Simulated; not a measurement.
# Dielectric response of BaF2 (111) films, part 4 of 4

How well do thin fluorite BaF2 (111) films screen a perpendicular field?

Plane-wave DFT, PBE, built-in PAW (set soft_1); PAW set soft_1 (the session's first sound run).

So far. Step 21 (Relaxing in the field, 15 atoms, units 5, field -0.05 …): The dipole is -0.0770 e·Å, and the gap on the mesh 6.166 eV. Step 22 (Response with the atoms relaxed, 15 atoms, units 5): The induced dipole is that of a conductor 16.71 Å thick.

## (23) Electronic ε from the series

This step: plane-wave DFT, PBE, built-in PAW (set soft_1); permittivity from the thickness series, atoms held; PAW set soft_1.

Each added layer adds t(1 − 1/ε) to the dipole term, so the slope against thickness gives ε without a choice of where the film ends.

Numbers from this step:

```yaml
slope: 0.5725
intercept_of_the_fit: 1.223 Å
eps_of_the_interior: 2.339
```

Table of equivalent conductor thickness by distance between the outer atoms:

```tsv
distance between the outer atoms (Å)	equivalent conductor thickness (Å)
5.26	4.24
8.90	6.31
16.16	10.5
```

By hand, from the thinnest and the thickest film: slope = (10.474 − 4.236) / (16.157 − 5.258) = 0.572, so ε = 1/(1 − 0.572) = 2.34.

## (24) Static ε from the series

This step: plane-wave DFT, PBE, built-in PAW (set soft_1); permittivity from the thickness series, atoms relaxed; PAW set soft_1.

The same fit for the relaxed films. The nearer its slope lies to 1, the more ε hangs on small errors.

This step gave:

| Item | Value |
| --- | --- |
| slope | 0.8893 |
| intercept of the fit | 2.348 Å |
| ε of the interior | 9.033 |

The equivalent conductor thickness by distance between the outer atoms:

```tsv
distance between the outer atoms (Å)	equivalent conductor thickness (Å)
5.26	7.02
8.90	10.3
16.16	16.7
```

By hand, from the thinnest and the thickest film: slope = (16.713 − 7.016) / (16.158 − 5.258) = 0.890, so ε = 1/(1 − 0.890) = 9.06. One nm of such a film has the capacitance of 3.9/9.06 = 0.43 nm of SiO₂ (its equivalent oxide thickness).

## (25) The bulk crystal

This step: plane-wave DFT, PBE, built-in PAW (set soft_1); PAW set soft_1.

System of this step: fluorite BaF2. It takes space group Fm-3m (No. 225, cubic). Conventional cell: a = 6.200 Å, b = 6.200 Å, c = 6.200 Å, α = 90.00°, β = 90.00°, γ = 90.00°. Ba has 8 F at 2.68 Å nearest. F has 4 Ba at 2.68 Å nearest. Farther neighbours and most contacts between anions are not listed.

Band edges are better read in the bulk than in a thin slab, where confinement and surface states shift them. The bulk run gives them against its mean potential.

input.yaml

```yaml
crystal:
  lattice:
    - [0.0, 3.1, 3.1]
    - [3.1, 0.0, 3.1]
    - [3.1, 3.1, 0.0]
  atoms:
    - { symbol: Ba, position: [0.0, 0.0, 0.0] }
    - { symbol: F, position: [0.25, 0.25, 0.25] }
    - { symbol: F, position: [0.75, 0.75, 0.75] }
kpoints:
  mp_grid: { grid: [8, 8, 8] }
  band_path: { path: [VBM, CBM], npoints: 1 }
hamiltonian:
  xc: pbe
  pseudopotentials: { kind: paw, paw: { folder: soft_1 } }
scf:
  occupations: { method: fixed }
  convergence: { dr2_threshold: 1.0e-09 }
output:
  eigenvalues: true
checkpoint:
  write: bulk.run
  compress: false
  write_wavefunctions: false
```

Command:

```sh
> dft run input.yaml --threads 4 --pin off --max-ram 8192MiB --backend cpu --events-out ev --progress --plain --runs-dir out
```

Numbers of over 12 decimals in the logs are rounded to 6 here.

The log of the run:

```text
[...]
Crystal: 3 atoms, lattice volume = 59.582 Å³
Basis set: ecut = 420 eV, 1211 PW (Γ)
Bands: 16, of which v1, the nominal top of the filled ones, is band 12 counted from 1 (11 counted from 0)
Symmetry: 48 space group operations
[...]
k-points: 29 of 512
[...]
SCF iter   1: F=—  HF=-7575.418740 eV  |F-HF|=—  |Δ(HF+E_count)|=         —  Δρ=1.42e-1  dr2=1.08e1  ethr=3.10e-3  ⟨swp⟩=5.1  Hψ=2414  notcnv=0  defer=33
[...]
SCF iter   9: F=-7572.570406 eV  HF=-7572.570406 eV  |F-HF|=5.28e-11  |Δ(HF+E_count)|=  2.65e-10  Δρ=3.28e-7  dr2=6.27e-11  ethr=3.43e-12  ⟨swp⟩=1.0  Hψ=1281  notcnv=0
SCF 1 converged in 9 iterations: F = -7572.570406 eV  dr2 = 6.27e-11
[...]
SCF converged after 9 iterations
Free energy (F): -7572.570406 eV
[...]
Internal energy: -7572.570406 eV  (E = F + TS)
E sigma→0 (E₀):  -7572.570406 eV
Fermi energy:    3.136896 eV
[...]
--- Band table (eV; the first three rows and the last of 29) ---
  k-point 0: bands = [... 8 lower, 1.6605, 3.0399, 3.0399, 3.0399, 9.9660, 12.4073, 12.4073, 14.5970]
  k-point 1: bands = [... 8 lower, 1.8211, 2.9353, 3.0205, 3.0205, 10.3173, 12.3894, 12.3894, 14.3902]
  k-point 2: bands = [... 8 lower, 2.2090, 2.7221, 2.9826, 2.9826, 11.1199, 12.3706, 12.3706, 13.9292]
  k-point 28: bands = [... 8 lower, 2.7889, 2.7889, 2.8363, 2.9227, 10.7159, 12.9841, 13.0836, 13.0836]
```

The job ended after 1.3 s (4 threads of Arm Neoverse V1, shared host; peak memory 0.31 GiB; 4.2 s of CPU time).

This step gave:

```
gap on the k-mesh                  : 6.829 eV
gap along the path                 : 6.827 eV
smallest direct gap along the path : 6.926 eV
gap, the smaller of path and mesh  : 6.827 eV
```

The gap is 6.83 eV.

## (26) Band edges against the vacuum, levels PBE

This step: plane-wave DFT, PBE, built-in PAW (set soft_1); band edges against the vacuum, bulk levels by PBE; PAW set soft_1.

System of this step: BaF2 (111), 5 units. The cell holds 15 atoms: 10 F and 5 Ba. Its edges and angles: a = 4.384 Å, b = 4.384 Å, c = 34.108 Å, α = 90.0°, β = 90.0°, γ = 120.0°. It derives from BaF2 (fluorite BaF2). Vacuum lies along c.

The averaged potential in the middle of the thickest slab ties the bulk's levels to the vacuum level.

align.yaml

```yaml
surface:
  bulk: { run: bulk.run }
  slab: { run: rel5.run, axis: 3 }
  face: plus
  period: 3.57957
```

Command:

```sh
> dft align-bands align.yaml -- --threads 4 --pin off
```

The log of the run:

```text
plus face
ionisation energy 7.488 eV
electron affinity 0.661 eV
  bulk: levels by pbe on the potential of pbe; from 15.26 to 18.84 Å its average varies by 0.1678 eV and climbs by +0.0000; the bulk's density to 1.48 % (its layers are strained against the bulk's: take a thicker slab or side, or run the bulk at their strain); the bulk's run parts from the cell's at basis.xc_grid
  vacuum: slopes by 0.0000 eV/Å; line-up 7.2101 eV
  the slab's own level stands +0.141 eV from the bulk's
  of the slab's run: its band edges are its mesh's, and a band can turn off it. A run with kpoints.band_path: { path: [VBM, CBM], npoints: 1 } finds the zone's; the potential's macroscopic average varies by 0.1678 eV from 15.264 to 18.844 Å, more than 0.03 eV: the crystal is too thin there to have an interior, or the window reaches out of it, or the period is not the layers'
```

Wall time 0.06 s (4 threads).

This step gave:

| Item | Value |
| --- | --- |
| ionisation energy | 7.488 eV |
| electron affinity | 0.6609 eV |
| slab level shift | 0.1413 eV |

Check by hand: ionisation energy less affinity, 7.49 − (0.66) = 6.83 eV, is the bulk gap at this level.

The program warns that the averaged potential varies by 0.17 eV in the slab's middle, which these edges carry as an error.

## (27) The bulk with HSE06

This step: plane-wave DFT, HSE06, built-in PAW (set soft_1); PAW set soft_1.

System of this step: fluorite BaF2. Symmetry: Fm-3m, No. 225, cubic system. Conventional cell: a = 6.200 Å, b = 6.200 Å, c = 6.200 Å, α = 90.00°, β = 90.00°, γ = 90.00°. Ba has 8 F at 2.68 Å nearest. Nearest to F lie 4 Ba at 2.68 Å. Farther neighbours and most contacts between anions are not listed.

A hybrid functional removes part of the gap error, and is affordable in the small bulk cell.

input.yaml, the sections that differ from step 25:

```yaml
kpoints:
  mp_grid: { grid: [6, 6, 6] }
hamiltonian:
  xc: hse06
  pseudopotentials: { kind: paw, paw: { folder: soft_1 } }
scf:
  occupations: { method: fixed }
  convergence: { dr2_threshold: 1.0e-08 }
checkpoint:
  write: bulk-hse.run
  compress: false
  write_wavefunctions: false
# crystal, output: as in step 25
```

Command:

```sh
> dft run input.yaml --threads 4 --pin off --max-ram 8192MiB --backend cpu --events-out ev --progress --plain --runs-dir out
```

The log of the run:

```text
[...]
davidson cushion auto → on  (no smearing: the cushion is to keep the highest requested band from converging to the state above it; pin scf.eigensolver.cushion to override)
Crystal: 3 atoms, lattice volume = 59.582 Å³
Basis set: ecut = 420 eV, 1211 PW (Γ)
Bands: 16, of which v1, the nominal top of the filled ones, is band 12 counted from 1 (11 counted from 0)
Symmetry: 48 space group operations
[...]
k-points: 16 of 216
[...]
SCF iter   1: F=—  HF=-7575.333568 eV  |F-HF|=—  |Δ(HF+E_count)|=         —  Δρ=1.41e-1  dr2=1.05e1  ethr=1.00e-1  ⟨swp⟩=6.6  Hψ=974  notcnv=0
[...]
SCF iter   5: F=-7572.571093 eV  HF=-7572.571203 eV  |F-HF|=1.10e-4  |Δ(HF+E_count)|=   1.97e-4  Δρ=8.74e-4  dr2=3.32e-4  ethr=7.81e-5  ⟨swp⟩=4.0  Hψ=739  notcnv=0  defer=1
SCF 1 stopped early in 5 iterations: F = -7572.571093 eV  dr2 = 3.32e-4
[...]
Exchange kernel: α = 0.2500, screened, ω = 0.2079 Å⁻¹, Wigner–Seitz truncation, v(0) = 1046.8628 eV·Å³, q-mesh 6×6×6, nearest image of the exchange supercell L = 26.30 Å, pair-density grid 18×18×18, without the augmentation charges, whose exchange is taken in its separable form by FFT convolution over the k-point mesh (sized by the pseudopotential files, 24×24×24 at the most), smooth part of the exact exchange by density-matrix convolution
Frozen-core exchange: fock
SCF iter   1: F=—  HF=-7577.128216 eV  |F-HF|=—  |Δ(HF+E_count)|=         —  Δρ=9.12e-3  dr2=6.52e-2  ethr=1.38e-5  ⟨swp⟩=7.1  Hψ=1263  notcnv=0
[...]
SCF iter   6: F=-7577.114049 eV  HF=-7577.114052 eV  |F-HF|=2.48e-6  |Δ(HF+E_count)|=   4.02e-5  Δρ=7.82e-5  dr2=2.86e-6  ethr=4.10e-8  ⟨swp⟩=4.0  Hψ=885  notcnv=0
SCF 2 stopped early in 6 iterations: F = -7577.114049 eV  dr2 = 2.86e-6
[...]
hybrid outer 1: dexx = +7.628e-3 eV, tail = 1.88e-5 eV
[...]
Frozen-core exchange: fock
SCF iter   1: F=—  HF=-7577.114169 eV  |F-HF|=—  |Δ(HF+E_count)|=         —  Δρ=1.28e-4  dr2=4.03e-6  ethr=3.93e-7  ⟨swp⟩=3.3  Hψ=645  notcnv=0
[...]
SCF iter   5: F=-7577.114169 eV  HF=-7577.114169 eV  |F-HF|=2.73e-12  |Δ(HF+E_count)|=   2.88e-9  Δρ=1.53e-7  dr2=5.29e-10  ethr=4.03e-11  ⟨swp⟩=3.0  Hψ=669  notcnv=0
SCF 3 converged in 5 iterations: F = -7577.114169 eV  dr2 = 5.29e-10
hybrid outer 2: dexx = +2.809e-7 eV, tail = 6.70e-9 eV, Δε = 2.57e-3 eV (about 5.78e-5 eV left of the loop's levels)
hybrid SCF converged: 2 outer / 11 inner (+5 warm-up), last move |dexx| = 2.81e-7 eV, tail = 6.70e-9 eV
[...]
Free energy (F): -7577.114169 eV
Frozen-core exchange: fock
[...]
Internal energy: -7577.114169 eV  (E = F + TS)
E sigma→0 (E₀):  -7577.114169 eV
Fermi energy:    1.568031 eV
[...]
--- Band table (eV; the first three rows and the last of 16) ---
  k-point 0: bands = [... 8 lower, 0.0406, 1.4851, 1.4851, 1.4851, 10.3475, 12.9656, 12.9656, 15.3147]
  k-point 1: bands = [... 8 lower, 0.3355, 1.3109, 1.4570, 1.4570, 10.9432, 12.9360, 12.9360, 14.9587]
  k-point 2: bands = [... 8 lower, 0.9078, 1.0366, 1.4219, 1.4219, 12.0565, 12.9247, 12.9247, 14.1253]
  k-point 15: bands = [... 8 lower, 1.2178, 1.2352, 1.2637, 1.3552, 11.0225, 13.1913, 13.7996, 14.3617]
```

It took 9.2 s on 4 threads; peak memory 1.9 GiB; 31 s of CPU time.

Numbers from this step:

* gap on the k-mesh: 8.779 eV

The gap is 8.78 eV.

## (28) Band edges against the vacuum, levels HSE06

This step: plane-wave DFT, PBE, built-in PAW (set soft_1); band edges against the vacuum, bulk levels by HSE06; PAW set soft_1.

System of this step: BaF2 (111), 5 units. The cell holds 15 atoms: 10 F and 5 Ba. Cell: a = 4.384 Å, b = 4.384 Å, c = 34.108 Å, α = 90.0°, β = 90.0°, γ = 120.0°. It derives from BaF2 (fluorite BaF2). Vacuum lies along c.

The same line-up with the hybrid's levels.

align.yaml

```yaml
surface:
  bulk: { run: bulk.run, levels_from: { run: bulk-hse.run } }
  slab: { run: rel5.run, axis: 3 }
  face: plus
  period: 3.57957
```

Command:

```sh
> dft align-bands align.yaml -- --threads 4 --pin off
```

The log of the run:

```text
plus face
ionisation energy 9.059 eV
electron affinity 0.279 eV
  bulk: levels by hse06 on the potential of pbe; from 15.26 to 18.84 Å its average varies by 0.1678 eV and climbs by +0.0000; the bulk's density to 1.48 % (its layers are strained against the bulk's: take a thicker slab or side, or run the bulk at their strain); the bulk's run parts from the cell's at basis.xc_grid, basis.xc_grid of the levels' run
  vacuum: slopes by 0.0000 eV/Å; line-up 7.2101 eV
  of the bulk's run: of the levels' run: its band edges are its mesh's, and a band can turn off it. A run with kpoints.band_path: { path: [VBM, CBM], npoints: 1 } finds the zone's
[...]
```

Run time: 0.08 s. Hardware: 4 threads.

This step gave:

```yaml
ionisation_energy: 9.059 eV
electron_affinity: 0.2794 eV
```

Check by hand: ionisation energy less affinity, 9.06 − (0.28) = 8.78 eV, is the bulk gap at this level.

The program warns that the averaged potential varies by 0.17 eV in the slab's middle, which these edges carry as an error.

## (29) Varying the input

This step: plane-wave DFT, PBE, built-in PAW (set soft_1).

System of this step: BaF2 (111), 2 units. The cell holds 6 atoms: 4 F and 2 Ba. Its edges and angles: a = 4.384 Å, b = 4.384 Å, c = 23.369 Å, α = 90.0°, β = 90.0°, γ = 120.0°. It derives from BaF2 (fluorite BaF2). Vacuum lies along c.

An input spoilt on purpose, to show how the run answers: it repeats the earlier run at 0.05 V/Å, 2 units with efield.ramp_position from 0.97 to 0.475, and scf.max_iter set to 80.

input.yaml

```yaml
crystal:
  lattice:
    - [4.3840620409, 0.0, 0.0]
    - [-2.1920310205, 3.7967090992, 0.0]
    - [0.0, 0.0, 23.3693575035]
  atoms:
    - { symbol: F, position: [0.6666666667, 0.3333333333, 0.387504197] }
    - { symbol: Ba, position: [0.3333333333, 0.6666666667, 0.4232476283] }
    - { symbol: F, position: [0.0, 0.0, 0.4638723125] }
    - { symbol: F, position: [0.3333333333, 0.6666666667, 0.5361276816] }
    - { symbol: Ba, position: [0.0, 0.0, 0.5767523772] }
    - { symbol: F, position: [0.6666666667, 0.3333333333, 0.6124958034] }
kpoints:
  mp_grid: { grid: [6, 6, 1] }
hamiltonian:
  xc: pbe
  pseudopotentials: { kind: paw, paw: { folder: soft_1 } }
scf:
  occupations: { method: fixed }
  convergence: { dr2_threshold: 1.0e-10 }
  max_iter: 80
efield:
  axis: 3
  dipole_correction: true
  ramp_position: 0.475
  ramp_width: 0.06
  amplitude: 0.05
output:
  write_potential: true
  write_density: true
  volumetric_format: npy
```

Command:

```sh
> dft run input.yaml --threads 4 --pin off --max-ram 8192MiB --backend cpu --events-out ev --progress --plain --runs-dir out
```

The log of the run:

```text
Engine: dft, aarch64-unknown-linux-gnu
Pseudopotentials: kind: paw
Pseudopotential: F, paw, valence charge 7, recommended cutoff 420 eV (normal), soft_1/F.paw
Pseudopotential: Ba, paw, valence charge 10, recommended cutoff 420 eV (normal), soft_1/Ba.paw
Functional definition: PBE
  parameter kappa = 0.804
  parameter beta = 0.066725
  exchange = pbe_x(kappa = kappa, mu = beta*pi^2/3)
  correlation = pbe_c(beta = beta)
Crystal: 6 atoms, lattice volume = 388.983 Å³
Basis set: ecut = 420 eV, 7693 PW (Γ)
Bands: 30, of which v1, the nominal top of the filled ones, is band 24 counted from 1 (23 counted from 0)
Symmetry: 6 space group operations
k-points: 7 of 36 (time reversal used)
Non-local potential: F, projectors of the file, l = 0: 2, l = 1: 2, l = 2: 1
Non-local potential: Ba, projectors of the file, l = 0: 3, l = 1: 2, l = 2: 2, l = 3: 2
PAW form: soft (Blöchl's): semilocal exchange-correlation on the pseudo side does not see the compensation charge
PAW one-centre angular grid: F, 110 points (default); XC on 64 Gauss nodes
PAW one-centre angular grid: Ba, 194 points (default); XC on 64 Gauss nodes
Initial density: superposition of atomic densities (neutral atoms: chi_scale 0, normalization atom, screened)
Initial wavefunctions: pseudopotential atomic-orbital guess
Functional: x = pbe(κ = 0.804, μ = 0.219515), c = pbe(β = 0.066725)
Error: efield: ion 2 (F) at fractional coordinate 0.4639 along the field axis lies inside the sawtooth ramp with 2 of the planes that the density is read on at each end, [0.4625, 0.5475] — the ramp must sit in vacuum (an ion there feels the fictitious reversed slope); set or move the ramp (efield.ramp_position / ramp_width) or move the geometry
```

Elapsed: 0.16 s, on 4 threads; peak memory 0.3 GiB.

The program refused the input before any cycle.

The program's message: “Error: efield: ion 2 (F) at fractional coordinate 0.4639 along the field axis lies inside the sawtooth ramp with 2 of the planes that the density is read on at each end, [0.4625, 0.5475] — the ramp mu …”

The fault put into the input: the ramp among the atoms.

## (30) Varying the input

Another changed input: it repeats the earlier run at 0.05 V/Å, 2 units with scf.occupations.method from fixed to cold and scf.occupations.width to 0.2.

Edit input.yaml of step 29 so:

```diff
@@ -18,5 +18,4 @@
 scf:
-  occupations: { method: fixed }
+  occupations: { method: cold, width: 0.2 }
   convergence: { dr2_threshold: 1.0e-10 }
-  max_iter: 80
 efield:
@@ -24,3 +23,3 @@
   dipole_correction: true
-  ramp_position: 0.475
+  ramp_position: 0.97
   ramp_width: 0.06
```

The log of the run:

```text
[...]
Crystal: 6 atoms, lattice volume = 388.983 Å³
Basis set: ecut = 420 eV, 7693 PW (Γ)
Bands: 30, of which v1, the nominal top of the filled ones, is band 24 counted from 1 (23 counted from 0)
Symmetry: 6 space group operations
k-points: 7 of 36 (time reversal used)
[...]
SCF iter   1: F=—  HF=-15148.981226 eV  |F-HF|=—  |Δ(HF+E_count)|=         —  Δρ=5.72e-2  dr2=1.40e1  ethr=3.10e-3  p=0.035 e·Å  D=1.62e-2 V/Å  ΔV_dip=-0.38 eV  dr2_dipole=2.42e-4  V_vac-E_F(+/−)=9.37/8.68 eV  ⟨swp⟩=11.0  Hψ=1333  notcnv=0
[...]
SCF iter  12: F=-15144.603406 eV  HF=-15144.603406 eV  |F-HF|=7.64e-11  |Δ(HF+E_count)|=  1.95e-10  S|Δr|=    0.00e0  Δρ=1.67e-7  dr2=7.08e-11  ethr=1.00e-12  p=0.019 e·Å  D=9.06e-3 V/Å  ΔV_dip=-0.21 eV  dr2_dipole=1.42e-13  V_vac-E_F(+/−)=4.51/3.65 eV  ⟨swp⟩=16.6  Hψ=1052  notcnv=0
SCF 1 converged in 12 iterations: F = -15144.603406 eV  dr2 = 7.08e-11
[...]
SCF converged after 12 iterations
[...]
Free energy (F): -15144.603406 eV
[...]
Internal energy: -15144.603406 eV  (E = F + TS)
E sigma→0 (E₀):  -15144.603406 eV
Fermi energy:    -0.836907 eV
Step filling:    the computed levels leave a gap of 6.0906 eV = 30.5 smearing widths at the electron count; against every level under it full and every level over it empty, smearing changes F+E_penalty+E_count by -6.01e-104 meV and its σ→0 estimate by -1.08e-100 meV
Dipole field:    D = 0.009063 V/Å  (p = 0.019483 e·Å, saw-weighted, corrected)
Work function:   not extracted (applied field tilts the vacuum); planar V_es + V_field profile in the machine report
[...]
--- Band table (eV; the first three rows and the last of 7) ---
  k-point 0: bands = [... 20 lower, -4.1792, -4.1792, -4.0957, -4.0957, 2.0612, 2.4549, 3.2200, 3.9539, ... 2 higher]
  k-point 1: bands = [... 20 lower, -4.2163, -4.1528, -4.0875, -4.0604, 2.4029, 2.7309, 3.5234, 3.9672, ... 2 higher]
  k-point 2: bands = [... 20 lower, -4.2491, -4.1498, -4.1158, -4.0584, 3.1444, 3.3575, 3.6576, 4.3006, ... 2 higher]
  k-point 6: bands = [... 20 lower, -4.2521, -4.1711, -4.1383, -4.1312, 3.6864, 3.8104, 3.9274, 4.3708, ... 2 higher]
```

Run time: 3.6 s. Hardware: 4 threads; peak memory 0.58 GiB.

```tsv
quantity	this run	earlier run	difference
dipole along the normal (e·Å)	0.01948	0.01948	6.7e-7
gap on the k-mesh (eV)	6.091	6.091	1.2e-6
```

Nothing in the table moves by 0.01 in its unit (for the dipole 0.5 % and 5e-5 e·Å).

The change did no harm here.

## (31) Outcome

```yaml
electronic_eps_from_the_thickness_series: 2.34
static_eps_from_the_thickness_series: 9.03
local_electronic_eps_middle_of_5_units: 2.34
ionisation_energy_levels_by_pbe: 7.49 eV
electron_affinity_levels_by_pbe: 0.661 eV
ionisation_energy_levels_by_hse06: 9.06 eV
electron_affinity_levels_by_hse06: 0.279 eV
```

In words: The films give an electronic ε of 2.34 and a static ε of 9.03. The slope of the series and the field inside the thickest film give 2.34 and 2.34, in agreement. Ions raise ε from 2.34 to 9.03. HSE06 levels deepen the valence edge by 1.57 eV on the same PBE surface dipole. The alignment warns that the averaged potential still varies by 0.17 eV in the slab's middle, which the band edges carry as an error. The in-plane lattice constants are held at typed bulk values. Semilocal functionals tend to overestimate the electronic ε a little.

[Logs are printed without paths, hosts, clocks, repeated set-up lines and the standing remarks that a program may print on its own settings, such as how far it seeks lower states.]

[Hosts, paths, dates, database ids (printed as entryN), source tags and the programs' standing remarks are cut or masked in the printed files.]

[Maps of the electrostatic potential energy from the program leave out the sawtooth potential of an applied field or a dipole correction, so their vacuum need not be flat; planar profiles and work functions include it.]
